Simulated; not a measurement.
# Dielectric response of Li2Se (110) films

Wanted: ε of antifluorite Li2Se (110) by finite fields on slabs, and the band edges against the vacuum where run.

Calculated with an electronic-structure code; plane-wave DFT, PBEsol, built-in PAW.

## 1. Set-up

The cell holds 12 atoms: 4 Se and 8 Li. Its edges and angles: a = 4.243 Å, b = 6.000 Å, c = 24.364 Å, α = 90.0°, β = 90.0°, γ = 90.0°. It derives from Li2Se (antifluorite Li2Se). Vacuum lies along c.

## 2. Relaxing the slab, 12 atoms, units 4

The structure is relaxed first, because levels and dipoles at a surface follow the positions of the outer atoms.

Contents of input.yaml:

```yaml
crystal:
  lattice:
    - [4.24264069, 0.0, 0.0]
    - [0.0, 6.0, 0.0]
    - [0.0, 0.0, 24.3639610307]
  atoms:
    - { symbol: Se, position: [0.5, 0.5, 0.3693980625] }
    - { symbol: Li, position: [0.0, 0.75, 0.3693980625] }
    - { symbol: Li, position: [0.0, 0.25, 0.3693980625] }
    - { symbol: Se, position: [0.0, 0.0, 0.4564660208] }
    - { symbol: Li, position: [0.5, 0.25, 0.4564660208] }
    - { symbol: Li, position: [0.5, 0.75, 0.4564660208] }
    - { symbol: Se, position: [0.5, 0.5, 0.5435339792] }
    - { symbol: Li, position: [0.0, 0.75, 0.5435339792] }
    - { symbol: Li, position: [0.0, 0.25, 0.5435339792] }
    - { symbol: Se, position: [0.0, 0.0, 0.6306019375] }
    - { symbol: Li, position: [0.5, 0.25, 0.6306019375] }
    - { symbol: Li, position: [0.5, 0.75, 0.6306019375] }
kpoints:
  mp_grid: { grid: [6, 6, 1] }
hamiltonian:
  xc: pbesol
scf:
  occupations: { method: fixed }
  convergence: { dr2_threshold: 1.0e-09 }
efield:
  axis: 3
  dipole_correction: true
  ramp_position: 0.97
  ramp_width: 0.06
relax:
  f_tol: 0.003
  max_steps: 100
output:
  eigenvalues: true
  write_potential: true
  write_density: true
  volumetric_format: npy
```

On the command line:

```bash
$ dft run input.yaml --threads 4 --pin off --max-ram 12288MiB --backend cpu --events-out ev --progress --plain --runs-dir out
```

Numbers of over 12 decimals in the logs are rounded to 6 here.

Output:

```text
Engine: dft, aarch64-unknown-linux-gnu
Pseudopotentials: kind: paw
Pseudopotential: Se, paw, valence charge 16, recommended cutoff 420 eV (normal), Se.paw
Pseudopotential: Li, paw, valence charge 3, recommended cutoff 420 eV (normal), Li.paw
Functional definition: PBEsol
  exchange = pbesol_x
  correlation = pbesol_c
Crystal: 12 atoms, lattice volume = 620.205 Å³
Basis set: ecut = 420 eV, 12083 PW (Γ), exchange–correlation on 60×90×360 points (8 copies of the dense FFT grid, shifted against one another)
Bands: 56, of which v1, the nominal top of the filled ones, is band 44 counted from 1 (43 counted from 0)
Symmetry: 4 space group operations
k-points: 16 of 36
Non-local potential: Se, projectors of the file, l = 0: 2, l = 1: 2, l = 2: 3, l = 3: 1
Non-local potential: Li, projectors of the file, l = 0: 3, l = 1: 2, l = 2: 1
PAW form: soft (Blöchl's): semilocal exchange-correlation on the pseudo side does not see the compensation charge
PAW frozen core: Se, regenerated for the run's functional, and the local potential with it (the file was generated under x = pbe(κ = 0.804, μ = 0.219515), c = pbe(β = 0.066725))
PAW one-centre angular grid: Se, 590 points (default); XC on 64 Gauss nodes
PAW one-centre angular grid: Li, 110 points (default); XC on 64 Gauss nodes
Initial density: superposition of atomic densities (neutral atoms: chi_scale 0, normalization atom), corrected by the library's trained network
Initial wavefunctions: pseudopotential atomic-orbital guess
Functional: x = pbesol(κ = 0.804, μ = 0.123457), c = pbesol(β = 0.046)
SCF iter   1: F=—  HF=-23334.062315 eV  |F-HF|=—  |Δ(HF+E_count)|=         —  Δρ=1.08e-3  dr2=4.95e-3  ethr=1.77e-3  p=0.000 e·Å  D=3.92e-15 V/Å  ΔV_dip=-0.00 eV  dr2_dipole=1.26e-10  V_vac-E_F(+/−)=4.86/4.86 eV  ⟨swp⟩=5.4  Hψ=3149  notcnv=0  defer=149
efield: sawtooth ramp at fractional position 0.9700 (set: `efield.ramp_position`, or a place that a band, a saddle search or an elastic batch's reference lends), width 0.0600; the density the first Hamiltonian is built on has a dipole p = 0.000 e·Å; the dipole correction subtracts the counter field D = 3.92e-15 V/Å, which shifts the + side's vacuum level by -0.00 eV against the − side's; the planar-averaged density in the ramp window peaks in size at 1.0e-5 e/Å³
preconditioner: auto → Resta (q_TF=auto, 1.970 Å⁻¹)  ε∞=1.9  [insulator: Δε(μ)=2.588 eV  Ē_g=8.921 eV  n_scr=82 (ndim 8)  ℏωp=8.4 eV  f_vac=0.612  ε∞_Penn≈1.9  vacuum switching on, ρ_ref=5.8e-3 e/Å³]
SCF iter   2: F=—  HF=-23334.059386 eV  |F-HF|=—  |Δ(HF+E_count)|=   2.93e-3  Δρ=5.32e-4  dr2=1.28e-3  ethr=5.62e-6  p=0.000 e·Å  D=1.47e-6 V/Å  ΔV_dip=-0.00 eV  dr2_dipole=6.17e-10  V_vac-E_F(+/−)=4.87/4.87 eV  ⟨swp⟩=3.3  Hψ=1896  notcnv=0  defer=160
density mixer auto → msr1: gapped (density of states about μ 0.02 of a free-electron gas's, 82 screened modes)
SCF iter   3: F=—  HF=-23334.059803 eV  |F-HF|=—  |Δ(HF+E_count)|=   4.17e-4  Δρ=9.89e-5  dr2=1.18e-4  ethr=1.45e-6  p=-0.000 e·Å  D=-9.07e-6 V/Å  ΔV_dip=0.00 eV  dr2_dipole=4.51e-9  V_vac-E_F(+/−)=4.87/4.87 eV  ⟨swp⟩=2.9  Hψ=1246  notcnv=0  defer=160
SCF iter   4: F=—  HF=-23334.059850 eV  |F-HF|=—  |Δ(HF+E_count)|=   4.72e-5  Δρ=4.52e-5  dr2=1.90e-5  ethr=1.34e-7  p=0.000 e·Å  D=7.12e-6 V/Å  ΔV_dip=-0.00 eV  dr2_dipole=2.31e-9  V_vac-E_F(+/−)=4.88/4.88 eV  ⟨swp⟩=2.0  Hψ=1534  notcnv=0  defer=160
SCF iter   5: F=—  HF=-23334.059863 eV  |F-HF|=—  |Δ(HF+E_count)|=   1.21e-5  Δρ=1.29e-5  dr2=3.70e-6  ethr=2.16e-8  p=-0.000 e·Å  D=-8.58e-6 V/Å  ΔV_dip=0.00 eV  dr2_dipole=3.40e-9  V_vac-E_F(+/−)=4.88/4.88 eV  ⟨swp⟩=2.0  Hψ=994  notcnv=0  defer=157
SCF iter   6: F=—  HF=-23334.059896 eV  |F-HF|=—  |Δ(HF+E_count)|=   3.32e-5  Δρ=3.51e-6  dr2=1.06e-7  ethr=4.21e-9  p=0.000 e·Å  D=2.92e-6 V/Å  ΔV_dip=-0.00 eV  dr2_dipole=3.72e-10  V_vac-E_F(+/−)=4.88/4.88 eV  ⟨swp⟩=2.0  Hψ=1424  notcnv=0  defer=141
SCF iter   7: F=—  HF=-23334.059896 eV  |F-HF|=—  |Δ(HF+E_count)|=   1.97e-7  Δρ=1.27e-6  dr2=1.56e-8  ethr=1.21e-10  p=-0.000 e·Å  D=-3.18e-6 V/Å  ΔV_dip=0.00 eV  dr2_dipole=4.85e-10  V_vac-E_F(+/−)=4.88/4.88 eV  ⟨swp⟩=2.0  Hψ=1514  notcnv=0  defer=142
SCF iter   8: F=—  HF=-23334.059896 eV  |F-HF|=—  |Δ(HF+E_count)|=   2.39e-8  Δρ=3.30e-7  dr2=2.34e-9  ethr=1.77e-11  p=0.000 e·Å  D=3.22e-6 V/Å  ΔV_dip=-0.00 eV  dr2_dipole=4.50e-10  V_vac-E_F(+/−)=4.88/4.88 eV  ⟨swp⟩=2.0  Hψ=1020  notcnv=0  defer=142
iter 9 did not close the SCF: its close was put off until two iterations running show no level that it waits for move by more than its bar (scf_convergence_deferred on its scf_iter line)
SCF iter   9: F=-23334.059896 eV  HF=-23334.059896 eV  |F-HF|=1.49e-10  |Δ(HF+E_count)|=  8.29e-10  Δρ=1.33e-7  dr2=3.97e-10  ethr=1.14e-12  p=-0.000 e·Å  D=-1.61e-6 V/Å  ΔV_dip=0.00 eV  dr2_dipole=1.22e-10  V_vac-E_F(+/−)=4.88/4.88 eV  ⟨swp⟩=30.5  Hψ=7393  notcnv=0
iter 10 did not close the SCF: its close was put off until two iterations running show no level that it waits for move by more than its bar (scf_convergence_deferred on its scf_iter line)
SCF iter  10: F=-23334.059896 eV  HF=-23334.059896 eV  |F-HF|=1.16e-10  |Δ(HF+E_count)|=  3.31e-10  Δρ=5.08e-8  dr2=1.84e-11  ethr=1.00e-12  p=0.000 e·Å  D=1.09e-7 V/Å  ΔV_dip=-0.00 eV  dr2_dipole=5.15e-13  V_vac-E_F(+/−)=4.88/4.88 eV  ⟨swp⟩=5.6  Hψ=4324  notcnv=0
SCF iter  11: F=-23334.059896 eV  HF=-23334.059896 eV  |F-HF|=4.37e-11  |Δ(HF+E_count)|=  9.09e-11  Δρ=1.52e-8  dr2=2.71e-12  ethr=1.00e-12  p=-0.000 e·Å  D=-5.36e-8 V/Å  ΔV_dip=0.00 eV  dr2_dipole=1.37e-13  V_vac-E_F(+/−)=4.88/4.88 eV  ⟨swp⟩=4.7  Hψ=3652  notcnv=0
SCF 1 converged in 11 iterations: F = -23334.059896 eV  dr2 = 2.71e-12
  greatest PAW one-centre occupation: 1.000 electrons in one spin orbital (limit 2), on the Se atom at site 6 (counted from 0), in its partial waves of l = 2
relax step   1: F+E_penalty+E_count = -23334.05989596 eV  Δ(F+E_penalty+E_count) = +0.000e0 eV  max|allowed force component| = 5.957e-1 eV/Å  Δτ_max = 0.0000 Å  (11 SCF iters, accepted)
Initial density: handed on by an earlier stage of this run
Initial wavefunctions: those handed on with the density
iter 1 solved again at ethr=4.42e-5 eV; its pass at ethr=3.10e-3 eV (dr2=3.89e-2 eV) is discarded
SCF iter   1: F=—  HF=-23334.319442 eV  |F-HF|=—  |Δ(HF+E_count)|=         —  Δρ=2.08e-3  dr2=3.92e-2  ethr=4.42e-5  p=-0.000 e·Å  D=-5.37e-8 V/Å  ΔV_dip=0.00 eV  dr2_dipole=4.33e-13  V_vac-E_F(+/−)=5.03/5.03 eV  ⟨swp⟩=2.1  Hψ=3001  notcnv=0  defer=159
[...]
SCF 3 converged in 9 iterations: F = -23334.368969 eV  dr2 = 4.46e-10
relax step   3: F+E_penalty+E_count = -23334.36896938 eV  Δ(F+E_penalty+E_count) = -2.600e-2 eV  max|allowed force component| = 5.701e-2 eV/Å  Δτ_max = 0.0759 Å  (9 SCF iters, accepted)
[...]
relax step   4: F+E_penalty+E_count = -23334.37154899 eV  Δ(F+E_penalty+E_count) = -2.580e-3 eV  max|allowed force component| = 3.644e-2 eV/Å  Δτ_max = 0.0198 Å  (8 SCF iters, accepted)
[...]
relax step   5: F+E_penalty+E_count = -23334.37186440 eV  Δ(F+E_penalty+E_count) = -3.154e-4 eV  max|allowed force component| = 3.349e-2 eV/Å  Δτ_max = 0.0114 Å  (8 SCF iters, accepted)
SCF iter   1: F=—  HF=-23334.372288 eV  |F-HF|=—  |Δ(HF+E_count)|=         —  Δρ=1.05e-4  dr2=3.91e-4  ethr=4.02e-6  p=-0.000 e·Å  D=-1.62e-7 V/Å  ΔV_dip=0.00 eV  dr2_dipole=2.28e-12  V_vac-E_F(+/−)=5.29/5.29 eV  ⟨swp⟩=3.0  Hψ=1423  notcnv=0  defer=160
efield: sawtooth ramp at fractional position 0.9700 (set: `efield.ramp_position`, or a place that a band, a saddle search or an elastic batch's reference lends), width 0.0600; the density the first Hamiltonian is built on has a dipole p = -0.000 e·Å; the dipole correction subtracts the counter field D = -1.62e-7 V/Å, which shifts the + side's vacuum level by +0.00 eV against the − side's; the planar-averaged density in the ramp window peaks in size at 5.6e-6 e/Å³
preconditioner: auto → Resta (q_TF=auto, 1.970 Å⁻¹)  ε∞=1.9  [insulator: Δε(μ)=3.167 eV  Ē_g=9.123 eV  n_scr=82 (ndim 8)  ℏωp=8.4 eV  f_vac=0.626  ε∞_Penn≈1.9  vacuum switching on, ρ_ref=6.0e-3 e/Å³]
SCF iter   2: F=—  HF=-23334.372206 eV  |F-HF|=—  |Δ(HF+E_count)|=   8.26e-5  Δρ=4.39e-5  dr2=1.96e-5  ethr=4.44e-7  p=0.000 e·Å  D=9.25e-8 V/Å  ΔV_dip=-0.00 eV  dr2_dipole=3.09e-14  V_vac-E_F(+/−)=5.27/5.27 eV  ⟨swp⟩=2.0  Hψ=1226  notcnv=0  defer=159  κ⁻¹=1.0e0(r=1)
density mixer auto → broyden: gapped, where msr1 would fit the directions that read negative (density of states about μ 0.01 of a free-electron gas's, 82 screened modes)
SCF iter   3: F=—  HF=-23334.372206 eV  |F-HF|=—  |Δ(HF+E_count)|=   1.56e-7  Δρ=1.93e-5  dr2=3.45e-6  ethr=2.22e-8  p=0.000 e·Å  D=5.16e-8 V/Å  ΔV_dip=-0.00 eV  dr2_dipole=1.16e-13  V_vac-E_F(+/−)=5.28/5.28 eV  ⟨swp⟩=2.0  Hψ=976  notcnv=0  defer=114  κ⁻¹=2.0e-2(r=2)
SCF iter   4: F=—  HF=-23334.372234 eV  |F-HF|=—  |Δ(HF+E_count)|=   2.86e-5  Δρ=5.62e-6  dr2=2.32e-7  ethr=3.92e-9  p=0.000 e·Å  D=1.40e-7 V/Å  ΔV_dip=-0.00 eV  dr2_dipole=9.88e-14  V_vac-E_F(+/−)=5.27/5.27 eV  ⟨swp⟩=2.0  Hψ=988  notcnv=0  defer=112  κ⁻¹=8.7e-4(r=3)
SCF iter   5: F=—  HF=-23334.372235 eV  |F-HF|=—  |Δ(HF+E_count)|=   3.07e-7  Δρ=2.17e-6  dr2=3.19e-8  ethr=2.64e-10  p=0.000 e·Å  D=4.05e-8 V/Å  ΔV_dip=-0.00 eV  dr2_dipole=9.14e-14  V_vac-E_F(+/−)=5.27/5.27 eV  ⟨swp⟩=2.0  Hψ=1035  notcnv=0  defer=112  κ⁻¹=7.7e-5(r=4)
SCF iter   6: F=—  HF=-23334.372235 eV  |F-HF|=—  |Δ(HF+E_count)|=   6.17e-8  Δρ=5.91e-7  dr2=3.13e-9  ethr=3.63e-11  p=0.000 e·Å  D=1.29e-7 V/Å  ΔV_dip=-0.00 eV  dr2_dipole=7.26e-14  V_vac-E_F(+/−)=5.27/5.27 eV  ⟨swp⟩=2.0  Hψ=1000  notcnv=0  defer=112  κ⁻¹=1.7e-5(r=5)
SCF iter   7: F=-23334.372235 eV  HF=-23334.372235 eV  |F-HF|=7.97e-10  |Δ(HF+E_count)|=   9.40e-9  Δρ=1.97e-7  dr2=3.12e-10  ethr=1.14e-12  p=0.000 e·Å  D=6.78e-8 V/Å  ΔV_dip=-0.00 eV  dr2_dipole=2.00e-13  V_vac-E_F(+/−)=5.27/5.27 eV  ⟨swp⟩=14.9  Hψ=5428  notcnv=0
SCF 6 converged in 7 iterations: F = -23334.372235 eV  dr2 = 3.12e-10
relax step   6: F+E_penalty+E_count = -23334.37223479 eV  Δ(F+E_penalty+E_count) = -3.704e-4 eV  max|allowed force component| = 1.057e-3 eV/Å  Δτ_max = 0.0059 Å  (7 SCF iters, accepted)
WARN: The output density's exchange-correlation potential varies sharply where the density is thin. Do not read a vacuum level from v_tot or v_xc, or from such a field of the output density. On a cell that repeats whose density bears no net charge and no dipole along the vacuum's axis use v_es (v_loc + v_h of the components); under efield.dipole_correction with no amplitude use v_es + v_field, which holds any externa [...]
SCF converged after 7 iterations
Stability not checked: this state was not tested for a lower state beside it, because the mixer in use, unlike msr1, does not test its closes by its own steps (another_mixer; see scf.mixing.algorithm and scf.lower_state_search)
Free energy (F): -23334.372235 eV
Harris-Foulkes:  -23334.372235 eV  (|F-HF|=7.97e-10)
Internal energy: -23334.372235 eV  (E = F + TS)
E sigma→0 (E₀):  -23334.372235 eV
Fermi energy:    -2.261857 eV
Dipole field:    D = -0.000000 V/Å  (p = -0.000001 e·Å, saw-weighted, corrected)
Work function:   Φ+ = 5.2740 eV   Φ− = 5.2740 eV
Levels:          The Fermi level and band energies are counted from a zero that moves with the ramp; work functions are not
--- Per-component energies (eV) ---
  E_band       = -2836.100662
  E_kinetic    = 656.081867
  E_local      = -62335.420138  (includes V_loc(G=0)·N_el)
  E_nonlocal   = -2638.720517
  E_hartree    = 30604.302422
  E_xc         = -502.132091
  E_vxc        = -507.714555  (∫ρ·V_xc dr)
  E_paw        = -7626.602000  (= ΣΔE_a)
  E_vpaw       = 781.070928  (= ΣTr[D̂ρ^β])
  E_aug_tail   = -0.001993  (compensation charges beyond the density's cutoff)
  E_efield     = 0.000000  (sawtooth field / dipole correction)
  E_vefield    = 0.000000  (∫n·V_field dr)
  E_ewald      = 18504.086414
  E_core_change = 4.033802  (= ΣΔE_core)
  E_smearing   = -0.000000  (= −TS)
  E_closure    = -0.000000  (closes the sum)
  Σ components = -23334.372235   (vs F -23334.372235, Δ=0.00e0)
--- Forces (eV/Å), atoms counted from 1 ---
  atom   1  Se    -0.00000000     0.00000000     0.00105669
  atom   2  Li    -0.00000000     0.00056315    -0.00046135
  atom   3  Li     0.00000000    -0.00056315    -0.00046135
  atom   4  Se     0.00000000     0.00000000    -0.00043139
  atom   5  Li    -0.00000000    -0.00059982    -0.00035055
  atom   6  Li     0.00000000     0.00059982    -0.00035055
  atom   7  Se    -0.00000000    -0.00000000     0.00043278
  atom   8  Li    -0.00000000    -0.00059964     0.00035007
  atom   9  Li     0.00000000     0.00059964     0.00035007
  atom  10  Se     0.00000000     0.00000000    -0.00105643
  atom  11  Li    -0.00000000     0.00056332     0.00046114
  atom  12  Li     0.00000000    -0.00056332     0.00046114
  max |Σ_I F_I| component: 2.58e-7 eV/Å
--- Band table (eV; the first three rows and the last of 16) ---
  k-point 0: bands = [... 40 lower, -2.6643, -2.4860, -2.3156, -2.2619, 0.9027, 1.1290, 1.6855, 2.3556, ... 8 higher]
  k-point 1: bands = [... 40 lower, -2.5242, -2.4685, -2.4181, -2.3739, 1.1757, 1.2309, 1.7716, 2.3444, ... 8 higher]
  k-point 2: bands = [... 40 lower, -2.6534, -2.6312, -2.5313, -2.4028, 1.5289, 1.6453, 2.0662, 2.3762, ... 8 higher]
  k-point 15: bands = [... 40 lower, -2.7958, -2.7958, -2.4987, -2.4987, 2.5526, 2.5526, 2.7833, 2.7833, ... 8 higher]
--- Relaxed structure (6 steps of the walk, 6 accepted, 0 SCFs on fresh bases) ---
  F+E_penalty+E_count = -23334.37223479 eV   max|allowed force component| = 1.057e-3 eV/Å
  atoms:
    - { symbol: Se, position: [0.500000, 0.5, 0.372904] }
    - { symbol: Li, position: [-2.1700469959144137e-19, 0.722052, 0.376961] }
    - { symbol: Li, position: [-4.605049894109789e-18, 0.277948, 0.376961] }
    - { symbol: Se, position: [5.18009762122828e-19, -8.191749747667924e-19, 0.454841] }
    - { symbol: Li, position: [0.500000, 0.251717, 0.457243] }
    - { symbol: Li, position: [0.500000, 0.748283, 0.457243] }
    - { symbol: Se, position: [0.500000, 0.5, 0.545159] }
    - { symbol: Li, position: [1.13011685622805e-19, 0.751717, 0.542757] }
    - { symbol: Li, position: [3.8259392930789594e-19, 0.248283, 0.542757] }
    - { symbol: Se, position: [1.1177680126105646e-18, -8.191749747668219e-19, 0.627096] }
    - { symbol: Li, position: [0.500000, 0.222052, 0.623039] }
    - { symbol: Li, position: [0.500000, 0.777948, 0.623039] }
```

Elapsed: 1.7 min, on 4 threads of Arm Neoverse V1, shared host; peak memory 1.3 GiB; 6.6 min of CPU time.

Step by step:

```
step  energy less that of the first step (eV)  largest force component (eV/Å)
   1                                   0.0000                          0.5957
   2                                  -0.2831                          0.1138
   3                                  -0.3091                          0.0570
   4                                  -0.3117                          0.0364
   5                                  -0.3120                          0.0335
   6                                  -0.3123                          0.0011
```

Forces are held to the 4 operations that the run works with; a distortion that breaks them can't arise in this run.

The atoms that moved most (Å):

```
atom     dx      dy      dz  length
Li11  0.000  -0.168  -0.184   0.249
Li12  0.000   0.168  -0.184   0.249
 Li2  0.000  -0.168   0.184   0.249
 Li3  0.000   0.168   0.184   0.249
 Se1  0.000   0.000   0.085   0.085
Se10  0.000   0.000  -0.085   0.085
 Se4  0.000   0.000  -0.040   0.040
 Se7  0.000   0.000   0.040   0.040
```

Numbers from this step:

```yaml
gap_on_the_k_mesh: 3.165 eV
dipole_along_the_normal: -9.38e-7 e·Å
ionisation_energy_upper_face: 5.274 eV
electron_affinity_upper_face: 2.110 eV
```

Running mean over 2.121 Å of the planar mean; the ramp of the sawtooth is left out. The electron's electrostatic potential energy less the highest filled level by z:

```
z (Å)  electron's electrostatic potential energy less the highest filled level (eV)
  3.0                                                                          5.27
  3.5                                                                          5.27
  4.0                                                                          5.27
  4.5                                                                          5.27
  5.0                                                                          5.27
  5.5                                                                          5.27
  6.0                                                                          5.25
  6.5                                                                          5.20
  7.0                                                                          4.98
  7.5                                                                          4.22
  8.0                                                                          2.67
  8.5                                                                         0.951
  9.0                                                                        0.0502
  9.5                                                                        -0.271
 10.0                                                                        -0.472
 10.5                                                                        -0.393
 11.0                                                                        -0.139
 11.5                                                                       -0.0273
 12.0                                                                       -0.0464
 12.5                                                                       -0.0370
 13.0                                                                       -0.0462
 13.5                                                                        -0.199
 14.0                                                                        -0.447
 14.5                                                                        -0.434
 15.0                                                                        -0.201
 15.5                                                                         0.200
 16.0                                                                          1.37
 16.5                                                                          3.16
 17.0                                                                          4.50
 17.5                                                                          5.07
 18.0                                                                          5.22
 18.5                                                                          5.26
 19.0                                                                          5.27
 19.5                                                                          5.27
 20.0                                                                          5.27
 20.5                                                                          5.27
 21.0                                                                          5.27
```

The relaxation took 6 steps and lowered the energy by 0.31 eV; the largest force on the free atoms ends at 0.0011 eV/Å.

The gap is 3.16 eV, with the valence edge 5.27 eV and the conduction edge 2.11 eV under the upper vacuum level.

(Part 1 of 4 ends here.)

[Logs are printed without paths, hosts, clocks, repeated set-up lines and the standing remarks that a program may print on its own settings, such as how far it seeks lower states.]

[Hosts, paths, dates, database ids (printed as entryN), source tags and the programs' standing remarks are cut or masked in the printed files.]

[Maps of the electrostatic potential energy from the program leave out the sawtooth potential of an applied field or a dipole correction, so their vacuum need not be flat; planar profiles and work functions include it.]
